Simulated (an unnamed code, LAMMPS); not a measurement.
# Glassy 96B2O3-4CaO (mol %) (117 atoms) in motion, part 2 of 3

How do the atoms of glassy 96B2O3-4CaO (mol %) (117 atoms) move, and what local order do they keep?

unnamed code; Kohn-Sham DFT, PBEsol, PAW (set soft_2), plane waves.

The cell: 46 B, 1 Ca and 70 O. The quench rate of 1000 K/ps is orders of magnitude faster than experiment. The network of bonds at the start is that of the classical potential that made the cell. Sampling is at Γ alone, for a cell whose shortest periodic width is 11 Å.

So far. Step 3 (Single point at the start): Neighbours are counted within 1.83 Å (O-B), 2.83 Å (O-Ca).

## 4. Dynamics at 900 K

A Nosé–Hoover thermostat steers the temperature while disturbing the dynamics little. The time step is 1.0 fs.

File input.yaml:

```yaml
crystal:
  lattice:
    - [11.13139, 0.0, 0.0]
    - [0.0, 11.13139, 0.0]
    - [0.0, 0.0, 11.13139]
  atoms:
    [... the 117 atom lines of step 3 ...]
kpoints:
  mp_grid: { grid: [1, 1, 1] }
hamiltonian:
  xc: pbesol
scf:
  occupations: { method: fermi_dirac, width: 0.078 }
output:
  forces: true
  stress: true
md:
  timestep: 1.0
  n_steps: 264
  ensemble: nvt_nose_hoover
  temperature: 900
  initial_velocities: maxwell_boltzmann
  seed: 1352
```

On the command line:

```bash
> dft run input.yaml --threads 4 --pin off --max-ram 8192MiB --backend cpu --events-out ev --progress --plain --runs-dir out
```

Numbers of over 12 decimals in the logs are rounded to 6 here.

The log of the run:

```text
Warning: md: disabling space-group detection — thermal motion breaks the input geometry's symmetry, so no spatial operation reduces the k-mesh or symmetrises the density; time reversal is kept, so that k and −k are solved as one point where they differ and the mesh holds both, and exact exchange and, on two spinor components, a DFT+U term hold to it where the run has them: [...]
Warning: output.stress: scf.convergence.dr2_threshold = 1e-7 eV (the SCF's general default) is looser than the 1.08e-8 eV advised for a printed stress (1e-10 eV for each atom of the cell: 117, of which 108 are counted). What an SCF threshold leaves in a stress goes as its square root, and in the free energy as the threshold itself, and one threshold admits the most on a small cell: [...]
[...]
Crystal: 117 atoms, lattice volume = 1379.267 Å³
Basis set: ecut = 420 eV, 26961 PW (Γ), exchange–correlation on 150×150×150 points (8 copies of the dense FFT grid, shifted against one another)
Bands: 401, of which v1, the nominal top of the filled ones, is band 284 counted from 1 (283 counted from 0)
Symmetry: 1 space group operations
k-points: 1
[...]
SCF iter   1: F=—  HF=-48162.024687 eV  |F-HF|=—  |Δ(HF+E_count)|=         —  Δρ=1.22e-2  dr2=1.64e0  ethr=1.77e-3  ⟨swp⟩=7.0  Hψ=1968  notcnv=0  defer=60
[...]
SCF iter  10: F=-48161.590577 eV  HF=-48161.590577 eV  |F-HF|=8.14e-9  |Δ(HF+E_count)|=   8.17e-8  Δρ=1.36e-6  dr2=2.29e-8  ethr=1.76e-11  ⟨swp⟩=4.0  Hψ=1180  notcnv=0
SCF 1 converged in 10 iterations: F = -48161.590577 eV  dr2 = 2.29e-8
[...]
md step     0: t =     0.00 fs  T =   900.0 K  F+E_penalty+E_count = -48161.59057708 eV  E_kin = 13.494744 eV  conserved = -48148.09583319 eV  P_inst = -10.1195 GPa  (10 SCF iters)
[... from here on, the SCF cycles and remarks between the steps are left out ...]
md step     1: t =     1.00 fs  T =   891.8 K  F+E_penalty+E_count = -48161.46735783 eV  E_kin = 13.372144 eV  conserved = -48148.09521684 eV  P_inst = -10.0170 GPa  (9 SCF iters)
md step     2: t =     2.00 fs  T =   861.8 K  F+E_penalty+E_count = -48161.01348737 eV  E_kin = 12.922638 eV  conserved = -48148.09088658 eV  P_inst = -9.8092 GPa  (9 SCF iters)
md step     3: t =     3.00 fs  T =   814.9 K  F+E_penalty+E_count = -48160.30161762 eV  E_kin = 12.218459 eV  conserved = -48148.08334059 eV  P_inst = -9.5180 GPa  (9 SCF iters)
md step     4: t =     4.00 fs  T =   759.0 K  F+E_penalty+E_count = -48159.45421411 eV  E_kin = 11.380786 eV  conserved = -48148.07397117 eV  P_inst = -9.1788 GPa  (9 SCF iters)
md step     5: t =     5.00 fs  T =   704.1 K  F+E_penalty+E_count = -48158.62060952 eV  E_kin = 10.556768 eV  conserved = -48148.06506118 eV  P_inst = -8.8348 GPa  (6 SCF iters)
md step     6: t =     6.00 fs  T =   659.2 K  F+E_penalty+E_count = -48157.94126432 eV  E_kin = 9.884472 eV  conserved = -48148.05908511 eV  P_inst = -8.5279 GPa  (4 SCF iters)
md step     7: t =     7.00 fs  T =   630.7 K  F+E_penalty+E_count = -48157.51012826 eV  E_kin = 9.456441 eV  conserved = -48148.05751073 eV  P_inst = -8.2903 GPa  (4 SCF iters)
md step     8: t =     8.00 fs  T =   620.1 K  F+E_penalty+E_count = -48157.35239521 eV  E_kin = 9.298204 eV  conserved = -48148.06005761 eV  P_inst = -8.1391 GPa  (4 SCF iters)
md step     9: t =     9.00 fs  T =   625.0 K  F+E_penalty+E_count = -48157.42818412 eV  E_kin = 9.371557 eV  conserved = -48148.06510715 eV  P_inst = -8.0751 GPa  (4 SCF iters)
md step    10: t =    10.00 fs  T =   640.1 K  F+E_penalty+E_count = -48157.65655821 eV  E_kin = 9.597469 eV  conserved = -48148.07080620 eV  P_inst = -8.0863 GPa  (9 SCF iters)
md step    11: t =    11.00 fs  T =   659.2 K  F+E_penalty+E_count = -48157.94407756 eV  E_kin = 9.883797 eV  conserved = -48148.07588705 eV  P_inst = -8.1526 GPa  (5 SCF iters)
md step    12: t =    12.00 fs  T =   676.7 K  F+E_penalty+E_count = -48158.20552705 eV  E_kin = 10.145902 eV  conserved = -48148.07977064 eV  P_inst = -8.2509 GPa  (4 SCF iters)
md step    13: t =    13.00 fs  T =   688.1 K  F+E_penalty+E_count = -48158.37456228 eV  E_kin = 10.317647 eV  conserved = -48148.08221405 eV  P_inst = -8.3587 GPa  (4 SCF iters)
md step    14: t =    14.00 fs  T =   690.7 K  F+E_penalty+E_count = -48158.40862796 eV  E_kin = 10.356604 eV  conserved = -48148.08302239 eV  P_inst = -8.4570 GPa  (4 SCF iters)
md step    15: t =    15.00 fs  T =   683.4 K  F+E_penalty+E_count = -48158.29249709 eV  E_kin = 10.247660 eV  conserved = -48148.08200641 eV  P_inst = -8.5322 GPa  (4 SCF iters)
md step    16: t =    16.00 fs  T =   667.3 K  F+E_penalty+E_count = -48158.04114944 eV  E_kin = 10.005751 eV  conserved = -48148.07912967 eV  P_inst = -8.5774 GPa  (4 SCF iters)
md step    17: t =    17.00 fs  T =   645.3 K  F+E_penalty+E_count = -48157.69974270 eV  E_kin = 9.675654 eV  conserved = -48148.07471638 eV  P_inst = -8.5929 GPa  (4 SCF iters)
md step    18: t =    18.00 fs  T =   622.0 K  F+E_penalty+E_count = -48157.33794804 eV  E_kin = 9.326244 eV  conserved = -48148.06953843 eV  P_inst = -8.5845 GPa  (4 SCF iters)
md step    19: t =    19.00 fs  T =   602.8 K  F+E_penalty+E_count = -48157.03733204 eV  E_kin = 9.037950 eV  conserved = -48148.06475917 eV  P_inst = -8.5617 GPa  (4 SCF iters)
md step    20: t =    20.00 fs  T =   592.5 K  F+E_penalty+E_count = -48156.87279869 eV  E_kin = 8.884437 eV  conserved = -48148.06170170 eV  P_inst = -8.5337 GPa  (9 SCF iters)
md step    21: t =    21.00 fs  T =   594.4 K  F+E_penalty+E_count = -48156.89207574 eV  E_kin = 8.912544 eV  conserved = -48148.06140007 eV  P_inst = -8.5058 GPa  (5 SCF iters)
md step    22: t =    22.00 fs  T =   608.7 K  F+E_penalty+E_count = -48157.10013789 eV  E_kin = 9.127184 eV  conserved = -48148.06409249 eV  P_inst = -8.4764 GPa  (4 SCF iters)
md step    23: t =    23.00 fs  T =   632.8 K  F+E_penalty+E_count = -48157.45589767 eV  E_kin = 9.488221 eV  conserved = -48148.06899823 eV  P_inst = -8.4365 GPa  (4 SCF iters)
[...]
md step   257: t =   257.00 fs  T =   914.4 K  F+E_penalty+E_count = -48159.36537150 eV  E_kin = 13.710744 eV  conserved = -48148.07857107 eV  P_inst = -0.3311 GPa  (5 SCF iters)
md step   258: t =   258.00 fs  T =   899.2 K  F+E_penalty+E_count = -48159.12997105 eV  E_kin = 13.482409 eV  conserved = -48148.07494665 eV  P_inst = -0.3355 GPa  (4 SCF iters)
md step   259: t =   259.00 fs  T =   880.9 K  F+E_penalty+E_count = -48158.85046982 eV  E_kin = 13.208393 eV  conserved = -48148.07282325 eV  P_inst = -0.3542 GPa  (4 SCF iters)
md step   260: t =   260.00 fs  T =   861.8 K  F+E_penalty+E_count = -48158.56091007 eV  E_kin = 12.922656 eV  conserved = -48148.07232900 eV  P_inst = -0.3904 GPa  (9 SCF iters)
md step   261: t =   261.00 fs  T =   842.8 K  F+E_penalty+E_count = -48158.27186974 eV  E_kin = 12.637013 eV  conserved = -48148.07227730 eV  P_inst = -0.4412 GPa  (5 SCF iters)
md step   262: t =   262.00 fs  T =   824.1 K  F+E_penalty+E_count = -48157.98706593 eV  E_kin = 12.356603 eV  conserved = -48148.07129559 eV  P_inst = -0.5005 GPa  (4 SCF iters)
md step   263: t =   263.00 fs  T =   806.9 K  F+E_penalty+E_count = -48157.72303025 eV  E_kin = 12.098450 eV  conserved = -48148.06893834 eV  P_inst = -0.5626 GPa  (5 SCF iters)
md step   264: t =   264.00 fs  T =   793.5 K  F+E_penalty+E_count = -48157.51549509 eV  E_kin = 11.897508 eV  conserved = -48148.06603207 eV  P_inst = -0.6239 GPa  (9 SCF iters)
SCF converged after 9 iterations
Free energy (F): -48157.515495 eV
[...]
Internal energy: -48157.515495 eV  (E = F + TS)
E sigma→0 (E₀):  -48157.515495 eV
Fermi energy:    3.909171 eV
[...]
--- Forces (eV/Å), atoms counted from 1 ---
  atom   1  B     -0.96335762     1.87833846     3.17060604
  atom   2  B      1.68732194    -1.49634320     1.92725757
  atom   3  B     -2.28444363     1.50840860    -0.87328704
  atom   4  B      1.77743452    -1.61803572    -4.99323208
  atom   5  B     -0.81959662     0.07932189     0.54450661
  atom   6  B     -1.04973736     0.15008632    -0.66929493
  atom   7  B     -0.10728213     0.78951486     1.11588473
  atom   8  B     -0.74169335    -0.82883472    -0.83632664
  atom   9  B     -0.85429939     1.37146916     2.36642297
  atom  10  B     -0.87895595     0.86742582    -1.03539504
  atom  11  B      0.19196638    -1.66391900    -2.81444727
  atom  12  B      3.28832858    -2.60706291    -1.17340518
  atom  13  B      0.50260191     3.17187512     0.03148830
  atom  14  B     -3.18102248     1.35690463     2.81811247
[...]
atom 116  O      1.39852444     0.01592695     1.18331364
  atom 117  O      0.92660217     1.08467012     0.40565662
  max |Σ_I F_I| component: 9.99e-5 eV/Å
--- Stress (GPa, compression-positive) ---
       -4.598221      -0.060869      -0.717772
       -0.060869       0.313919      -1.437414
       -0.717764      -1.437409      -0.375323
  P = ⅓ Tr σ = -1.5532 GPa (-15.532 kbar)
--- MD trajectory: 264 steps, t = 0.0 → 264.0 fs ---
  final state: T = 793.5 K   F+E_penalty+E_count = -48157.51549509 eV   E_kin = 11.897508 eV
  conserved energy: peak-to-peak 4.202e-2 eV (3.592e-4 eV/atom) over 264.0 fs
```

Elapsed: 41 min, on 4 threads of Arm Neoverse V1, shared host; peak memory 1.9 GiB.

The program notes that the SCF threshold is loose for the stress and it switched symmetry off.

Rows from the run:

```csv
time (fs),T (K),potential (meV/atom),conserved (meV/atom)
0.0,900,0.0,0.00
18.0,622,36.3,0.22
35.0,819,13.0,0.12
53.0,863,10.6,0.17
70.0,872,13.3,0.21
88.0,935,8.6,0.21
106.0,971,6.6,0.15
123.0,881,20.1,0.20
141.0,903,18.9,0.27
158.0,982,9.3,0.11
176.0,882,22.4,0.25
194.0,910,18.9,0.19
211.0,842,27.7,0.31
229.0,825,29.8,0.21
246.0,912,19.0,0.13
264.0,793,34.8,0.25
```

Mean square displacement from the first frame to the last: B 0.85 Å², Ca 1.5 Å², O 1.1 Å².

Table of mean square displacement by time lag:

```csv
time lag (fs),B (Å²),Ca (Å²),O (Å²)
1.0,1.8e-4,7.2e-5,1.4e-4
6.0,0.00611,0.00260,0.00497
11.0,0.0172,0.00870,0.0155
17.0,0.0306,0.0205,0.0329
22.0,0.0400,0.0339,0.0499
28.0,0.0512,0.0538,0.0731
33.0,0.0612,0.0733,0.0943
39.0,0.0728,0.0997,0.122
44.0,0.0822,0.124,0.145
50.0,0.0960,0.155,0.176
55.0,0.112,0.183,0.203
61.0,0.135,0.218,0.237
66.0,0.155,0.247,0.267
71.0,0.175,0.278,0.297
77.0,0.198,0.314,0.334
82.0,0.217,0.345,0.365
88.0,0.240,0.383,0.402
93.0,0.258,0.415,0.433
99.0,0.280,0.455,0.470
104.0,0.301,0.490,0.501
110.0,0.327,0.534,0.539
115.0,0.349,0.573,0.570
121.0,0.375,0.622,0.608
126.0,0.396,0.664,0.640
132.0,0.421,0.716,0.676
```

Over the second half of 264 fs the temperature averages 906 K, falling from about 966 to 869 K (means over the first and last quarter of that half). The conserved energy stays within 0.36 meV/atom, peak to peak. From first frame to last Ca has the largest mean square displacement, 1.5 Å² at the end; the farthest move is 2.91 Å. The count of bonds goes from 148 in the first frame to 144 in the last, by one set of cutoffs: 5 pairs passed out of them and 1 came within. The run spans 0.26 ps, too short for its means to be equilibrium values.

## 5. Distances and neighbours late in the run

The g(r) is a mean over the second half; what follows it is taken at the last frame.

Bonds before and after, by the cutoffs listed below:

```csv
pair,bonds before,bonds after,mean before (Å),mean after (Å),spread before (Å),spread after (Å)
O-B,141,140,1.405,1.390,0.025,0.068
O-Ca,7,4,2.522,2.331,0.127,0.288
```

Density 2.00 g/cm³, 11.79 Å³ an atom.

Mean of 14 frames. Pair distribution functions g(r), in bins of 0.2 Å:

```csv
r (Å),total,O-O,O-B,O-Ca,B-B,B-Ca,Ca-Ca
1.20,0.31,0.00,0.66,0.00,0.00,0.00,0.00
1.40,5.25,0.00,11.18,0.00,0.00,0.00,0.00
1.60,0.27,0.00,0.57,0.00,0.00,0.00,0.00
1.80,0.01,0.00,0.03,0.00,0.00,0.00,0.00
2.00,0.01,0.00,0.01,0.55,0.00,0.00,0.00
2.20,0.40,0.95,0.02,2.92,0.17,0.00,0.00
2.40,1.74,4.17,0.08,2.08,1.21,0.00,0.00
2.60,0.92,0.89,0.18,0.33,3.29,0.62,0.00
2.80,0.61,0.60,0.47,1.42,0.95,2.60,0.00
3.00,0.77,0.77,0.93,0.32,0.26,2.09,0.00
3.20,0.98,0.76,1.30,0.43,0.57,0.59,0.00
3.40,0.98,0.67,1.29,0.29,0.80,1.32,0.00
3.60,1.24,0.71,1.79,1.19,0.78,0.90,0.00
3.80,1.12,0.80,1.40,1.71,0.99,0.77,0.00
4.00,0.91,0.95,0.85,1.45,0.99,0.80,0.00
4.20,0.99,1.16,0.83,1.21,1.04,1.25,0.00
4.40,1.15,1.39,0.88,1.61,1.38,1.90,0.00
4.60,1.15,1.44,0.88,0.98,1.33,1.29,0.00
4.80,1.00,1.09,0.87,1.04,1.20,1.11,0.00
5.00,0.95,0.85,0.94,1.15,1.19,0.88,0.00
5.20,0.91,0.86,0.96,0.66,0.88,1.01,0.00
5.40,0.99,0.93,1.14,0.67,0.73,0.91,0.00
```

Bonds by pair of elements; cutoffs follow the first minimum of g(r), held within bounds set by covalent radii, and pairs that aren't listed don't count as bonded:

```csv
pair A-B,cutoff (Å),bonds,mean length (Å),spread (Å),shortest (Å),B about A,A about B
O-B,1.83,140,1.39,0.068,1.26,2,3.04
O-Ca,2.83,4,2.33,0.288,1.98,0.057,4
```

How many atoms have how many bonded neighbours:

```csv
element,mean,2,3,4
B,3.04,0,44,2
Ca,4,0,0,1
O,2.06,66,4,0
```

Bond angles (no mean is given where the spread exceeds 20°):

```csv
angle,count,mean (°),spread (°)
O-B-O,144,119,6.8
B-O-B,71,139,15.1
B-O-Ca,7,-,-
O-Ca-O,6,-,-
```

Oxygen atoms by the number of network formers (Si, P, Ge, B, Al, As, Ga) bound to them:

```csv
network formers bound to O,O atoms,per cent
0,0,0
1,1,1.4
2,68,97.1
3,1,1.4
```

Network units: each former by its oxygen neighbours and how many of them bridge to another former:

```csv
former,O neighbours,bridging O,atoms
B,3,2,1
B,3,3,43
B,4,4,2
```

Bond length by coordination (bonds to H left out):

```csv
element,coordination,atoms,mean bond length (Å)
B,3,44,1.38
B,4,2,1.49
O,2,66,1.39
O,3,4,1.74
```

Rings of the network by King's shortest-path rule, up to 12 atoms, one path for each pair of neighbours; H, halogens, alkali and alkaline-earth atoms are left out, and the last column divides by all other atoms, bonded or not:

```csv
ring size (atoms),rings,per network atom
8,1,0.009
12,3,0.026
```

By these cutoffs 96 % of B atoms have 3, all Ca atoms have 4 and 94 % of O atoms have 2 bonded neighbours. The O-B-O angle averages 119° with a spread of 7°. 97 % of the oxygens bridge two formers (B) and 1 % are non-bridging; 1 % join three. The commonest B unit has 3 oxygens, 3 of them shared with other formers (43 of 46 atoms). Rings of 12 atoms are the most common (75 % of those counted); sizes run from 8 to 12, where the search stops.

(Continued in part 3 of 3.)

[Logs are printed without paths, hosts, clocks, repeated set-up lines and the standing remarks that a program may print on its own settings, such as how far it seeks lower states.]

[Hosts, paths, dates, database ids (printed as entryN), source tags and the programs' standing remarks are cut or masked in the printed files.]
